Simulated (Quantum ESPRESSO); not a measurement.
# AlGa3N4 (ordered alloy, x = 0.75, cubic ordering, run in its primitive cell, cell built by hand): band edges, effective masses and transport, part 5 of 7

How do electrons and holes move in AlGa3N4 (ordered alloy, x = 0.75, cubic ordering, run in its primitive cell, cell built by hand)? Find the band edges, their curvature and the transport coefficients against doping.

Quantum ESPRESSO 7.5; DFT PBEsol, scalar-relativistic, plane waves, GBRV ultrasoft pseudopotentials.

So far, gap on the ground-state mesh (eV): step 2 (a first look on a coarse mesh) 2.25; step 3 (relaxation) 2.31. The relaxed cell has a = 4.467 Å (conventional setting).

The structure was built from a prototype and need not be the compound's stable phase.

## (6) Bands along a path

The levels are followed along a path through the zone.

A path through the symmetry points, for the eye.

bands.in reads:

```
&CONTROL
  verbosity = 'high'
  calculation = 'bands'
  prefix      = 'x'
  outdir      = './tmp'
  pseudo_dir  = './pseudo'
/
&SYSTEM
  nbnd = 54
  ibrav       = 0
  nat         = 8
  ntyp        = 3
  ecutwfc     = 45.0
  ecutrho     = 270.0
  occupations = 'fixed'
/
&ELECTRONS
  diago_full_acc = .true.
  diago_thr_init = 1.0d-9
  conv_thr         = 1.0d-12
  mixing_beta      = 0.7
  electron_maxstep = 100
/
ATOMIC_SPECIES
 Ga     69.7230  Ga.upf
 Al     26.9815  Al.upf
 N      14.0070  N.upf
CELL_PARAMETERS angstrom
     4.466595020    0.000000000    0.000000000
     0.000000000    4.466595020    0.000000000
     0.000000000    0.000000000    4.466595020
ATOMIC_POSITIONS crystal
 Ga     0.000000000   0.000000000   0.500000000
 Ga     0.000000000   0.500000000   0.000000000
 Ga     0.500000000   0.000000000   0.000000000
 Al     0.500000000   0.500000000   0.500000000
 N      0.255080209   0.255080209   0.744919791
 N      0.255080209   0.744919791   0.255080209
 N      0.744919791   0.255080209   0.255080209
 N      0.744919791   0.744919791   0.744919791
K_POINTS crystal
 50
   0.000000000  0.000000000  0.000000000 1
   0.000000000  0.062500000  0.000000000 1
   0.000000000  0.125000000  0.000000000 1
   0.000000000  0.187500000  0.000000000 1
   0.000000000  0.250000000  0.000000000 1
   0.000000000  0.312500000  0.000000000 1
   0.000000000  0.375000000  0.000000000 1
   0.000000000  0.437500000  0.000000000 1
      [... 42 more points cut here ...]
```

Launch:

```console
$ OMP_NUM_THREADS=1 mpirun -n 4 pw.x -nk 4 -in bands.in > bands.out
```

The log of the run:

```text
[banner, memory and clock lines left out]
Program PWSCF v.7.5

     Atomic positions and unit cell read from directory:
     ./tmp/x.save/

     Message from routine setup:
     using ibrav=0 with symmetry is DISCOURAGED, use correct ibrav instead

     G-vector sticks info

     bravais-lattice index     =            0
     lattice parameter (alat)  =       8.4406  a.u.
     unit-cell volume          =     601.3486 (a.u.)^3
     number of atoms/cell      =            8
     number of atomic types    =            3
     number of electrons       =        80.00
     number of Kohn-Sham states=           54
     kinetic-energy cutoff     =      45.0000  Ry
     charge density cutoff     =     270.0000  Ry
     Exchange-correlation= SLA  PW   PSX  PSC
                           (   1   4  10   8   0   0   0)

     celldm(1)=   8.440641  celldm(2)=   0.000000  celldm(3)=   0.000000
     celldm(4)=   0.000000  celldm(5)=   0.000000  celldm(6)=   0.000000

     crystal axes: (cart. coord. in units of alat)
               a(1) = (   1.000000   0.000000   0.000000 )
               a(2) = (   0.000000   1.000000   0.000000 )
               a(3) = (   0.000000   0.000000   1.000000 )

     reciprocal axes: (cart. coord. in units 2 pi/alat)
               b(1) = (  1.000000  0.000000  0.000000 )
               b(2) = (  0.000000  1.000000  0.000000 )
               b(3) = (  0.000000  0.000000  1.000000 )

     PseudoPot. # 1 for Ga read from file:
     ./pseudo/Ga.upf
     Pseudo is Ultrasoft + core correction, Zval = 19.0
     Using radial grid of  871 points,  6 beta functions with:
                l(1) =   0
                l(2) =   0
                l(3) =   1
                l(4) =   1
                l(5) =   2
                l(6) =   2
     Q(r) pseudized with  8 coefficients,  rinner =    1.250   1.250   1.250
                                                       1.250   1.250

     PseudoPot. # 2 for Al read from file:
     ./pseudo/Al.upf
     Pseudo is Ultrasoft + core correction, Zval =  3.0
     Using radial grid of  893 points,  3 beta functions with:
                l(1) =   0
                l(2) =   1
                l(3) =   2
     Q(r) pseudized with  8 coefficients,  rinner =    0.900   0.900   0.900
                                                       0.900   0.900

     PseudoPot. # 3 for N  read from file:
     ./pseudo/N.upf
     Pseudo is Ultrasoft + core correction, Zval =  5.0
     Using radial grid of  729 points,  4 beta functions with:
                l(1) =   0
                l(2) =   0
                l(3) =   1
                l(4) =   1
     Q(r) pseudized with  8 coefficients,  rinner =    0.900   0.900   0.900

     atomic species   valence    mass     pseudopotential
     Ga               19.00    69.72300     Ga( 1.00)
     Al                3.00    26.98150     Al( 1.00)
     N                 5.00    14.00700     N ( 1.00)

     24 Sym. Ops. (no inversion) found

   Cartesian axes

     site n.     atom                  positions (alat units)
         1        Ga     tau(   1) = (   0.0000000   0.0000000   0.5000000  )
         2        Ga     tau(   2) = (   0.0000000   0.5000000   0.0000000  )
         3        Ga     tau(   3) = (   0.5000000   0.0000000   0.0000000  )
         4        Al     tau(   4) = (   0.5000000   0.5000000   0.5000000  )
         5        N      tau(   5) = (   0.2550802   0.2550802   0.7449198  )
         6        N      tau(   6) = (   0.2550802   0.7449198   0.2550802  )
         7        N      tau(   7) = (   0.7449198   0.2550802   0.2550802  )
         8        N      tau(   8) = (   0.7449198   0.7449198   0.7449198  )

   Crystallographic axes

     site n.     atom                  positions (cryst. coord.)
         1        Ga     tau(   1) = (  0.0000000  0.0000000  0.5000000  )
         2        Ga     tau(   2) = (  0.0000000  0.5000000  0.0000000  )
         3        Ga     tau(   3) = (  0.5000000  0.0000000  0.0000000  )
         4        Al     tau(   4) = (  0.5000000  0.5000000  0.5000000  )
         5        N      tau(   5) = (  0.2550802  0.2550802  0.7449198  )
         6        N      tau(   6) = (  0.2550802  0.7449198  0.2550802  )
         7        N      tau(   7) = (  0.7449198  0.2550802  0.2550802  )
         8        N      tau(   8) = (  0.7449198  0.7449198  0.7449198  )

     number of k points=    50
                       cart. coord. in units 2pi/alat
        k(    1) = (   0.0000000   0.0000000   0.0000000), wk =   0.0400000
        k(    2) = (   0.0000000   0.0625000   0.0000000), wk =   0.0400000
        k(    3) = (   0.0000000   0.1250000   0.0000000), wk =   0.0400000
        k(    4) = (   0.0000000   0.1875000   0.0000000), wk =   0.0400000
        k(    5) = (   0.0000000   0.2500000   0.0000000), wk =   0.0400000
        k(    6) = (   0.0000000   0.3125000   0.0000000), wk =   0.0400000
        [...]

                       cryst. coord.
        k(    1) = (   0.0000000   0.0000000   0.0000000), wk =   0.0400000
        k(    2) = (   0.0000000   0.0625000   0.0000000), wk =   0.0400000
        k(    3) = (   0.0000000   0.1250000   0.0000000), wk =   0.0400000
        k(    4) = (   0.0000000   0.1875000   0.0000000), wk =   0.0400000
        k(    5) = (   0.0000000   0.2500000   0.0000000), wk =   0.0400000
        k(    6) = (   0.0000000   0.3125000   0.0000000), wk =   0.0400000
        [...]

     Dense  grid:    45025 G-vectors     FFT dimensions: (  45,  45,  45)

     Smooth grid:    24405 G-vectors     FFT dimensions: (  40,  40,  40)

     Dynamical RAM for                 wfc:       2.53 MB

     Dynamical RAM for     wfc (w. buffer):       2.53 MB

     Dynamical RAM for           str. fact:       2.06 MB

     Dynamical RAM for           local pot:       0.00 MB

     Dynamical RAM for          nlocal pot:       4.44 MB

     Dynamical RAM for                qrad:       3.96 MB

     Dynamical RAM for          rho,v,vnew:       4.15 MB

     Dynamical RAM for           G-vectors:       2.76 MB

     Dynamical RAM for          h,s,v(r/c):       0.53 MB

     Dynamical RAM for          <psi|beta>:       0.08 MB

     Dynamical RAM for                 psi:       5.05 MB

     Dynamical RAM for                hpsi:       5.05 MB

     Dynamical RAM for                spsi:       5.05 MB

     Dynamical RAM for      wfcinit/wfcrot:       5.12 MB

     Dynamical RAM for           addusdens:      33.15 MB

     The potential is recalculated from file :
     ./tmp/x.save/charge-density

     Starting wfcs are   56 randomized atomic wfcs

     Band Structure Calculation
     Davidson diagonalization with overlap

     Computing kpt #:     1  of    13 on this pool

     Computing kpt #:     2  of    13 on this pool

     Computing kpt #:     3  of    13 on this pool

     Computing kpt #:     4  of    13 on this pool

     Computing kpt #:     5  of    13 on this pool

     Computing kpt #:     6  of    13 on this pool

     Computing kpt #:     7  of    13 on this pool

     Computing kpt #:     8  of    13 on this pool

     Computing kpt #:     9  of    13 on this pool

     Computing kpt #:    10  of    13 on this pool

     Computing kpt #:    11  of    13 on this pool

     Computing kpt #:    12  of    13 on this pool

     Computing kpt #:    13  of    13 on this pool

     ethr =  1.00E-09,  avg # of iterations = 34.8

     End of band structure calculation

          k = 0.0000 0.0000 0.0000 (  3071 PWs)   bands (ev):

   -82.4690 -82.4690 -82.4690 -82.4577 -82.4577 -82.4577 -82.4570 -82.4570
   -82.4570  -5.8764  -4.5671  -4.5671  -4.5671  -3.2979  -3.2805  -3.2805
    -3.2805  -3.1989  -3.1989  -3.0590  -3.0590  -3.0590  -3.0171  -3.0171
    -2.9601  -1.5757  -1.5757  -1.5757   3.7296   3.7296   4.5115   7.3309
     7.3309   7.3309   7.3371   7.3371   7.3371   9.8273   9.8273   9.8273
    12.1338  13.1600  13.1600  13.1600  16.2671  16.2671  18.1583  20.5799
    20.5799  20.5799  21.8767  21.8767  22.1389  24.1767

          k = 0.0000 0.0625 0.0000 (  3038 PWs)   bands (ev):

   -82.4688 -82.4688 -82.4688 -82.4574 -82.4574 -82.4574 -82.4570 -82.4569
   -82.4569  -5.8601  -4.5722  -4.5674  -4.5674  -3.2982  -3.2801  -3.2801
    -3.2759  -3.1982  -3.1968  -3.0637  -3.0637  -3.0588  -3.0189  -3.0171
    -2.9615  -1.6215  -1.5665  -1.5665   3.7462   3.7781   4.5373   7.2881
     7.2881   7.2900   7.2973   7.3551   7.3551   9.6971   9.8005   9.8005
    12.2683  13.2051  13.2485  13.2485  16.3009  16.3411  18.2005  20.4929
    20.6115  20.6115  21.8437  21.8560  22.1039  24.0470

          k = 0.0000 0.1250 0.0000 (  3030 PWs)   bands (ev):

   -82.4688 -82.4687 -82.4687 -82.4574 -82.4573 -82.4573 -82.4570 -82.4569
   -82.4569  -5.8116  -4.5881  -4.5681  -4.5681  -3.2971  -3.2788  -3.2788
    -3.2644  -3.1961  -3.1910  -3.0773  -3.0773  -3.0584  -3.0242  -3.0170
    -2.9655  -1.7501  -1.5404  -1.5404   3.7952   3.9102   4.6188   7.1560
[...]
20.7040  20.7040  21.7435  21.7940  22.0078  23.6736

          k = 0.0000 0.1875 0.0000 (  3058 PWs)   bands (ev):

[...]
6.9930   6.9930   7.0554   7.5126   7.5126   8.9578   9.5899   9.5899
    13.0269  13.5545  13.8924  13.8924  16.5409  16.8781  18.5050  19.9168
    20.8516  20.8516  21.5809  21.6924  21.8684  23.1233

     [... levels at further points cut ...]
          k = 0.5000 0.5000 0.0000 (  3048 PWs)   bands (ev):

   -82.4694 -82.4686 -82.4685 -82.4578 -82.4574 -82.4574 -82.4570 -82.4570
   -82.4569  -4.8918  -4.7358  -4.7358  -4.6880  -3.2664  -3.2664  -3.2343
    -3.2283  -3.2038  -3.1038  -3.1038  -3.1032  -3.0599  -3.0593  -3.0593
    -2.3636  -2.2780  -2.2780  -1.9845   4.5006   4.5006   4.6267   5.2563
     6.6778   6.7402   6.7402   6.7703   8.8371   8.8743   8.8743   9.1929
    16.4777  16.6583  16.6583  17.0905  17.1061  17.5709  17.5709  17.9155
    19.5635  19.5960  19.5960  20.6427  21.4128  21.5390

     XML data file, pseudopotentials, collected wavefunctions
```

Wall time 28 s (4 MPI ranks of Arm Neoverse V2, shared host); peak memory 0.08 GiB; 1.9 min of CPU time.

Electronic bands along the path, in eV, zero at the Fermi or highest occupied level of the dense run; v1 is the highest filled band, c1 the lowest empty one:

| point | v4 | v3 | v2 | v1 | c1 | c2 | c3 | c4 |
| --- | --- | --- | --- | --- | --- | --- | --- | --- |
| Γ | -2.49 | 0.00 | 0.00 | 0.00 | 2.31 | 3.33 | 3.33 | 3.33 |
| halfway | -2.18 | -1.32 | -0.41 | -0.41 | 3.65 | 4.01 | 4.55 | 4.55 |
| X | -1.49 | -1.49 | -1.21 | -1.21 | 4.84 | 4.93 | 6.14 | 6.14 |
| halfway | -1.95 | -1.86 | -1.00 | -0.81 | 5.56 | 5.67 | 6.45 | 6.46 |
| M | -0.99 | -0.95 | -0.95 | -0.63 | 6.65 | 6.83 | 6.83 | 7.26 |
| halfway | -2.20 | -1.97 | -0.92 | -0.13 | 4.39 | 4.99 | 5.03 | 5.14 |
| Γ | -2.49 | 0.00 | 0.00 | 0.00 | 2.31 | 3.33 | 3.33 | 3.33 |
| halfway | -1.76 | -1.67 | -0.42 | -0.42 | 4.58 | 5.41 | 5.41 | 5.61 |
| R | -0.76 | -0.69 | -0.69 | -0.69 | 4.93 | 4.93 | 4.93 | 6.16 |
| halfway | -1.23 | -1.21 | -1.11 | -0.97 | 5.45 | 5.63 | 6.83 | 6.90 |
| X | -1.49 | -1.49 | -1.21 | -1.21 | 4.84 | 4.93 | 6.14 | 6.14 |
| jump to R | -0.76 | -0.69 | -0.69 | -0.69 | 4.93 | 4.93 | 4.93 | 6.16 |
| halfway | -0.92 | -0.92 | -0.90 | -0.64 | 5.79 | 5.82 | 5.82 | 6.74 |
| M | -0.99 | -0.95 | -0.95 | -0.63 | 6.65 | 6.83 | 6.83 | 7.26 |

On this path the gap is direct, 2.31 eV, with the valence top at Γ and the conduction bottom at Γ.

(Continued in part 6 of 7.)

[Launcher and loader lines and one remark on files are left out of these logs.]

[Logs are printed without paths, hosts, clocks, repeated set-up lines and the standing remarks that a program may print on its own settings, such as how far it seeks lower states.]

[Hosts, paths, dates, database ids (printed as entryN), source tags and the programs' standing remarks are cut or masked in the printed files.]
